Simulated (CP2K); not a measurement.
# NEXAFS of phosphoric acid from linear-response TDDFT

Aim: the absorption lines of gas-phase phosphoric acid (P L₂,₃ and O K edges), atom by atom, and how they depend on functional, basis and the core-level correction.

Calculated with CP2K 2026.2; linear-response TDDFT with core-valence separation, all-electron GAPW.

Most raw output is cut from this account.

### Step 1. Set-up

Bond lengths: O1–P2 1.590 Å, P2–O3 1.590 Å, P2–O4 1.590 Å, P2–O5 1.483 Å, O1–H6 0.974 Å, O3–H7 0.974 Å, O4–H8 0.974 Å. Angles: O1–P2–O3 102.2°, O1–P2–O4 102.2°, O1–P2–O5 116.0°, O3–P2–O4 102.2°, O3–P2–O5 116.0°, O4–P2–O5 116.0°, P2–O1–H6 111.1°, P2–O3–H7 111.1°, P2–O4–H8 111.1°.

### Step 2. Relaxing the start structure

The start structure is a rough guess, built from the bonding pattern.

run.inp

```
&GLOBAL
  PROJECT mol
  RUN_TYPE GEO_OPT
  PRINT_LEVEL LOW
  PREFERRED_DIAG_LIBRARY SCALAPACK
&END GLOBAL
&MOTION
  &GEO_OPT
    OPTIMIZER BFGS
    MAX_ITER 60
    MAX_FORCE 6.0E-4
    MAX_DR 6.0E-3
    RMS_DR 3.0E-3
  &END GEO_OPT
&END MOTION
&FORCE_EVAL
  &DFT
    BASIS_SET_FILE_NAME BASIS_MOLOPT_UZH
    POTENTIAL_FILE_NAME POTENTIAL_UZH
    CHARGE 0
    &MGRID
      CUTOFF 320
      REL_CUTOFF 40
    &END MGRID
    &SCF
      EPS_SCF 1.0E-6
      MAX_SCF 60
    &END SCF
    &XC
      &XC_FUNCTIONAL PBE
      &END XC_FUNCTIONAL
    &END XC
  &END DFT
  &SUBSYS
    &CELL
      ABC 11 11 11
      PERIODIC XYZ
    &END CELL
    &TOPOLOGY
      &CENTER_COORDINATES
      &END CENTER_COORDINATES
    &END TOPOLOGY
    &COORD
      O    -0.968300   -0.895500   -0.719300
      P    -0.121400    0.137300    0.142900
      O     0.957700   -0.805700    0.830900
      O     0.740000    0.876400   -0.970200
      O    -0.895900    1.013100    1.054500
      H    -1.630800   -0.436000   -1.265400
      H     0.544100   -1.385700    1.494800
      H     1.374500    1.496200   -0.568300
    &END COORD
    &KIND O
      BASIS_SET TZV2P-MOLOPT-PBE-GTH-q6
      POTENTIAL GTH-PBE-q6
    &END KIND
    &KIND P
      BASIS_SET TZV2P-MOLOPT-PBE-GTH-q5
      POTENTIAL GTH-PBE-q5
    &END KIND
    &KIND H
      BASIS_SET TZV2P-MOLOPT-PBE-GTH-q1
      POTENTIAL GTH-PBE-q1
    &END KIND
  &END SUBSYS
&END FORCE_EVAL
```

Launch:

```console
> OMP_NUM_THREADS=2 cp2k.psmp -i run.inp -o run.out
```

Wall time 2.2 min (2 threads of Arm Neoverse V2, shared host); peak memory 0.73 GiB; 4 min of CPU time.

The optimisation converged. Bond lengths (Å): O1–P2 1.596, P2–O3 1.598, P2–O4 1.598, P2–O5 1.471, O–H 0.974.

### Step 3. P L₂,₃ edge, PBEh(45%), aug-cc-pVDZ

One atom of each bonding pattern is excited: P2 (bonded to 4 O).

run.inp

```
&GLOBAL
  PROJECT mol
  RUN_TYPE ENERGY
  PRINT_LEVEL LOW
  PREFERRED_DIAG_LIBRARY SCALAPACK
&END GLOBAL
&FORCE_EVAL
  &DFT
    BASIS_SET_FILE_NAME EMSL_BASIS_SETS
    POTENTIAL_FILE_NAME POTENTIAL
    AUTO_BASIS RI_XAS MEDIUM
    CHARGE 0
    &MGRID
      CUTOFF 300
      REL_CUTOFF 50
      NGRIDS 5
    &END MGRID
    &QS
      METHOD GAPW
    &END QS
    &POISSON
      PERIODIC NONE
      PSOLVER WAVELET
    &END POISSON
    &SCF
      SCF_GUESS ATOMIC
      EPS_SCF 1.0E-07
      MAX_SCF 60
    &END SCF
    &RELATIVISTIC
      METHOD ZORA
      ZORA_TYPE MP
      TRANSFORMATION ATOM
    &END RELATIVISTIC
    &XC
      &XC_FUNCTIONAL
        &HYB_GGA_XC_PBEH
          _BETA 0.45
        &END HYB_GGA_XC_PBEH
      &END XC_FUNCTIONAL
      &HF
        FRACTION 0.45
        &MEMORY
          MAX_MEMORY 3600
        &END MEMORY
      &END HF
    &END XC
    &XAS_TDP
      &DONOR_STATES
        DEFINE_EXCITED BY_INDEX
        ATOM_LIST 2
        STATE_TYPES 2p
        N_SEARCH 9
        LOCALIZE
      &END DONOR_STATES
      TAMM_DANCOFF T
      N_EXCITED 16
      EXCITATIONS RCS_SINGLET
      EXCITATIONS RCS_TRIPLET
      SOC
      GRID P 150 200
      &KERNEL
        RI_REGION 3
        &XC_FUNCTIONAL
          &HYB_GGA_XC_PBEH
            _BETA 0.45
          &END HYB_GGA_XC_PBEH
        &END XC_FUNCTIONAL
        &EXACT_EXCHANGE
          FRACTION 0.45
        &END EXACT_EXCHANGE
      &END KERNEL
    &END XAS_TDP
    &LOCALIZE
    &END LOCALIZE
  &END DFT
  &SUBSYS
    &CELL
      ABC 11 11 11
      PERIODIC NONE
    &END CELL
    &TOPOLOGY
      &CENTER_COORDINATES
      &END CENTER_COORDINATES
    &END TOPOLOGY
    &COORD
      O    -0.940376   -0.906974   -0.815384
      P    -0.083360    0.085294    0.095044
      O     0.986563   -0.905907    0.748356
      O     0.804713    0.840148   -0.997719
      O    -0.847401    0.931906    1.023624
      H    -1.798012   -0.508606   -1.049574
      H     0.695890   -1.197940    1.630994
      H     1.181982    1.662078   -0.635341
    &END COORD
    &KIND O
      BASIS_SET aug-cc-pVDZ
      POTENTIAL ALL
    &END KIND
    &KIND P
      BASIS_SET aug-cc-pVDZ
      POTENTIAL ALL
    &END KIND
    &KIND H
      BASIS_SET aug-cc-pVDZ
      POTENTIAL ALL
    &END KIND
  &END SUBSYS
&END FORCE_EVAL
```

Elapsed: 30 s, on 2 threads; peak memory 1.3 GiB.

146 basis functions. The leading line of an atom is its first one with 35 % of the strongest within 2.5 eV of its lowest line over the strength cut. The first lines with a strength over 0.0003, states within 0.01 eV together:

```csv
atom,energy (eV),states,"strength, one atom"
P2 (bonded to 4 O),135.83,3,0.0098
,136.60,3,0.0070
,137.19,2,0.0016
,137.78,2,0.0009
,137.79,2,0.0016
,137.83,2,0.0031
,137.90,2,0.0017
```

Broadened with Gaussians of full width 0.5 eV, alike atoms added (oscillator strength per eV; rows of zeros left out):

```csv
E (eV),sum
135.50,0.006
135.75,0.017
136.00,0.013
136.25,0.006
136.50,0.012
136.75,0.011
137.00,0.005
137.25,0.004
137.50,0.007
137.75,0.026
138.00,0.046
138.25,0.040
138.50,0.029
138.75,0.037
139.00,0.033
139.25,0.014
139.50,0.014
139.75,0.019
140.00,0.010
140.25,0.008
140.50,0.012
140.75,0.010
141.00,0.005
141.25,0.002
141.50,0.002
141.75,0.002
```

### Step 4. GW2X correction, P L₂,₃ edge

Changed: GW2X switched on. The orbitals of the earlier run with this functional and basis are copied in, so most of the SCF is skipped.

run.inp: that of step 3 with these lines changed.

```diff
@@ -25,3 +25,3 @@
     &SCF
-      SCF_GUESS ATOMIC
+      SCF_GUESS RESTART
       EPS_SCF 1.0E-07
@@ -72,2 +72,4 @@
       &END KERNEL
+      &GW2X
+      &END GW2X
     &END XAS_TDP
```

It took 14 s on 2 threads; peak memory 1.3 GiB.

The closing ENERGY line (-643.513 Ha) differs from the SCF total energy (-645.224 Ha); it is printed after the GW2X step and isn't used here.

The lowest line over the strength cut lies at 139.65 eV, against 135.83 eV (PBEh(45%), aug-cc-pVDZ).

Core ionisation energies at this level: P2 142.57/142.66/143.43 eV; the 2p½ level lies 0.82 eV above the 2p3/2 pair.

### Step 5. O K edge, PBEh(45%), aug-cc-pVDZ

One atom of each bonding pattern is excited: O1 (bonded to P and H), counted 3 times and O5 (bonded to P).

run.inp: that of step 4 with these lines changed.

```diff
@@ -25,3 +25,3 @@
     &SCF
-      SCF_GUESS RESTART
+      SCF_GUESS ATOMIC
       EPS_SCF 1.0E-07
@@ -29,7 +29,2 @@
     &END SCF
-    &RELATIVISTIC
-      METHOD ZORA
-      ZORA_TYPE MP
-      TRANSFORMATION ATOM
-    &END RELATIVISTIC
     &XC
@@ -50,4 +45,4 @@
         DEFINE_EXCITED BY_INDEX
-        ATOM_LIST 2
-        STATE_TYPES 2p
+        ATOM_LIST 1 5
+        STATE_TYPES 1s 1s
         N_SEARCH 9
@@ -56,7 +51,4 @@
       TAMM_DANCOFF T
-      N_EXCITED 16
-      EXCITATIONS RCS_SINGLET
-      EXCITATIONS RCS_TRIPLET
-      SOC
-      GRID P 150 200
+      N_EXCITED 30
+      GRID O 150 200
       &KERNEL
@@ -72,4 +64,2 @@
       &END KERNEL
-      &GW2X
-      &END GW2X
     &END XAS_TDP
```

It took 32 s on 2 threads; peak memory 1.4 GiB.

146 basis functions. The leading line of an atom is its first one with 35 % of the strongest within 2.5 eV of its lowest line over the strength cut. The first lines with a strength over 0.0015, states within 0.01 eV together:

```csv
atom,energy (eV),states,"strength, one atom"
"O1 (bonded to P and H), 3 alike",530.86,1,0.0160
,532.50,1,0.0196
,533.16,1,0.0095
,533.73,1,0.0191
,534.05,1,0.0070
,534.20,1,0.0068
,534.66,1,0.0020
O5 (bonded to P),529.63,1,0.0064
,530.63,2,0.0281
,531.49,1,0.0226
,531.90,1,0.0019
,532.05,2,0.0242
,532.81,1,0.0020
,532.83,1,0.0020
```

On this uncorrected scale the thresholds (GW2X ionisation energy less its shift, from the run below) lie at O1 534.4 and O5 532.3 eV; lines above them are discretised continuum.

Broadened with Gaussians of full width 0.5 eV, alike atoms added (oscillator strength per eV; rows of zeros left out):

```csv
E (eV),sum,O1,O5
529.25,0.002,0.000,0.002
529.50,0.010,0.000,0.010
529.75,0.010,0.000,0.010
530.00,0.003,0.000,0.003
530.25,0.012,0.002,0.010
530.50,0.064,0.021,0.042
530.75,0.124,0.078,0.046
531.00,0.088,0.072,0.016
531.25,0.040,0.017,0.023
531.50,0.045,0.001,0.044
531.75,0.040,0.000,0.039
532.00,0.057,0.007,0.049
532.25,0.087,0.056,0.031
532.50,0.118,0.110,0.008
532.75,0.071,0.063,0.007
533.00,0.054,0.048,0.007
533.25,0.063,0.058,0.005
533.50,0.084,0.077,0.007
533.75,0.139,0.127,0.012
534.00,0.119,0.111,0.008
534.25,0.075,0.070,0.005
534.50,0.040,0.031,0.008
534.75,0.038,0.034,0.004
535.00,0.045,0.044,0.001
535.25,0.048,0.048,0.000
535.50,0.045,0.045,0.000
535.75,0.031,0.028,0.003
536.00,0.032,0.025,0.006
536.25,0.027,0.020,0.007
536.50,0.020,0.015,0.005
536.75,0.016,0.008,0.008
537.00,0.017,0.005,0.012
537.25,0.023,0.014,0.009
537.50,0.022,0.018,0.004
537.75,0.013,0.012,0.001
538.00,0.020,0.020,0.000
538.25,0.024,0.022,0.002
538.50,0.022,0.015,0.007
538.75,0.023,0.018,0.005
539.00,0.022,0.021,0.002
539.25,0.022,0.016,0.005
```

### Step 6. GW2X correction, O K edge

Changed: GW2X switched on. The orbitals of the earlier run with this functional and basis are copied in, so most of the SCF is skipped.

run.inp: that of step 5 with these lines changed.

```diff
@@ -25,3 +25,3 @@
     &SCF
-      SCF_GUESS ATOMIC
+      SCF_GUESS RESTART
       EPS_SCF 1.0E-07
@@ -64,2 +64,4 @@
       &END KERNEL
+      &GW2X
+      &END GW2X
     &END XAS_TDP
```

Run time: 16 s. Hardware: 2 threads; peak memory 1.4 GiB.

The closing ENERGY line (-642.075 Ha) differs from the SCF total energy (-643.785 Ha); it is printed after the GW2X step and isn't used here.

Against PBEh(45%) in aug-cc-pVDZ, the leading lines move by +5.47 eV (O1, to 536.33) and +4.60 eV (O5, to 535.23).

```csv
atom,GW2X shift (eV),core ionisation energy (eV),leading line (eV),term value (eV)
O1,5.47,539.90,536.33,3.57
O5,4.59,536.84,535.23,1.61
```

### Step 7. Another functional, P L₂,₃ edge

Changed: functional from PBEh(45%) to PBEh(60%).

run.inp: that of step 3 with these lines changed.

```diff
@@ -37,3 +37,3 @@
         &HYB_GGA_XC_PBEH
-          _BETA 0.45
+          _BETA 0.60
         &END HYB_GGA_XC_PBEH
@@ -41,3 +41,3 @@
       &HF
-        FRACTION 0.45
+        FRACTION 0.6
         &MEMORY
@@ -65,3 +65,3 @@
           &HYB_GGA_XC_PBEH
-            _BETA 0.45
+            _BETA 0.60
           &END HYB_GGA_XC_PBEH
@@ -69,3 +69,3 @@
         &EXACT_EXCHANGE
-          FRACTION 0.45
+          FRACTION 0.6
         &END EXACT_EXCHANGE
```

Run time: 31 s. Hardware: 2 threads; peak memory 1.3 GiB.

The lowest line over the strength cut lies at 138.80 eV, against 135.83 eV (PBEh(45%), aug-cc-pVDZ).

### Step 8. Another functional, O K edge

Changed: functional from PBEh(45%) to PBE.

run.inp: that of step 5 with these lines changed.

```diff
@@ -31,12 +31,5 @@
       &XC_FUNCTIONAL
-        &HYB_GGA_XC_PBEH
-          _BETA 0.45
-        &END HYB_GGA_XC_PBEH
+        &PBE
+        &END PBE
       &END XC_FUNCTIONAL
-      &HF
-        FRACTION 0.45
-        &MEMORY
-          MAX_MEMORY 3600
-        &END MEMORY
-      &END HF
     &END XC
@@ -56,9 +49,5 @@
         &XC_FUNCTIONAL
-          &HYB_GGA_XC_PBEH
-            _BETA 0.45
-          &END HYB_GGA_XC_PBEH
+          &PBE
+          &END PBE
         &END XC_FUNCTIONAL
-        &EXACT_EXCHANGE
-          FRACTION 0.45
-        &END EXACT_EXCHANGE
       &END KERNEL
```

It took 21 s on 2 threads; peak memory 0.99 GiB.

Against PBEh(45%) in aug-cc-pVDZ, the leading line moves by -18.97 eV, to 511.89 eV; the strength of O1's goes from 0.0160 to 0.0049, so the two may not be the same state. For O5 the rule picks another line of the list in the two runs, so no shift is given.

### Step 9. Another basis, P L₂,₃ edge

Changed: basis from aug-cc-pVDZ to 6-31G*.

run.inp: that of step 3 with these lines changed.

```diff
@@ -96,3 +96,3 @@
     &KIND O
-      BASIS_SET aug-cc-pVDZ
+      BASIS_SET 6-31G*
       POTENTIAL ALL
@@ -100,3 +100,3 @@
     &KIND P
-      BASIS_SET aug-cc-pVDZ
+      BASIS_SET 6-31G*
       POTENTIAL ALL
@@ -104,3 +104,3 @@
     &KIND H
-      BASIS_SET aug-cc-pVDZ
+      BASIS_SET 6-31G*
       POTENTIAL ALL
```

Run time: 16 s. Hardware: 2 threads; peak memory 1 GiB; 26 s of CPU time.

The lowest line over the strength cut lies at 135.83 eV, against 135.83 eV (PBEh(45%), aug-cc-pVDZ).

```csv
atom,energy (eV),states,"strength, one atom"
P2 (bonded to 4 O),135.83,3,0.0150
,136.59,2,0.0071
,136.61,2,0.0039
,136.63,2,0.0056
```

### Step 10. Another basis, O K edge

Changed: basis from aug-cc-pVDZ to pc-1.

run.inp: that of step 5 with these lines changed.

```diff
@@ -88,3 +88,3 @@
     &KIND O
-      BASIS_SET aug-cc-pVDZ
+      BASIS_SET pc-1
       POTENTIAL ALL
@@ -92,3 +92,3 @@
     &KIND P
-      BASIS_SET aug-cc-pVDZ
+      BASIS_SET pc-1
       POTENTIAL ALL
@@ -96,3 +96,3 @@
     &KIND H
-      BASIS_SET aug-cc-pVDZ
+      BASIS_SET pc-1
       POTENTIAL ALL
```

Wall time 17 s (2 threads); peak memory 1.1 GiB; 28 s of CPU time.

Against PBEh(45%) in aug-cc-pVDZ, the leading lines move by -0.42 eV (O1, to 530.44) and +0.13 eV (O5, to 530.76); the strength of O1's goes from 0.0160 to 0.0200. The next line of O1 over the strength cut lies 1.88 eV higher, against 1.64.

```csv
atom,energy (eV),states,"strength, one atom"
"O1 (bonded to P and H), 3 alike",530.44,1,0.0200
,532.32,1,0.0347
,533.73,1,0.0097
,533.88,1,0.0131
O5 (bonded to P),529.49,1,0.0162
,530.76,2,0.0492
,531.55,1,0.0141
,532.34,2,0.0117
```

### Step 11. The P L₂,₃ edge level by level

```csv
level,exact exchange (%),P2 (eV)
PBEh(45%),45,135.8
PBEh(60%),60,138.8
PBEh(45%) + GW2X,45,139.7
```

First maxima of the broadened partial spectra.

### Step 12. The O K edge level by level

```csv
level,exact exchange (%),O1 (eV),O5 (eV)
PBE,0,511.89,509.73
PBEh(45%),45,530.86,530.63*
PBEh(45%) + GW2X,45,536.33,535.23*
```

Leading lines; a star marks one with a weaker line over the strength cut below it.

### Step 13. Results

```yaml
o_1s_ionisation_energy_pbeh_45_gw2x: O1 539.90 and O5 536.84 eV
p_l_edge_leading_lines_pbeh_45_gw2x: P2 139.65 eV
o_k_edge_leading_lines_pbeh_45_gw2x: O1 536.33 eV and O5 535.23 eV
```

At the O K edge the leading line of O1 moves from 511.9 eV (PBE) to 530.9 eV (PBEh(45%)); with GW2X it lies at 536.3 eV (PBEh(45%)). At PBEh(45%) + GW2X the leading lines run from O5 (bonded to P) to O1 (bonded to P and H) over 1.10 eV. Lines are vertical, at one geometry, with no vibrational structure. GW2X ionisation energies and lines can be off by 1 to 2 eV either way, and a good line position may hide errors that cancel. Rydberg lines, and the discretised continuum above threshold, depend on the basis and the box.

[Logs are printed without paths, hosts, clocks, repeated set-up lines and the standing remarks that a program may print on its own settings, such as how far it seeks lower states.]

[Hosts, paths, dates, database ids (printed as entryN), source tags and the programs' standing remarks are cut or masked in the printed files.]
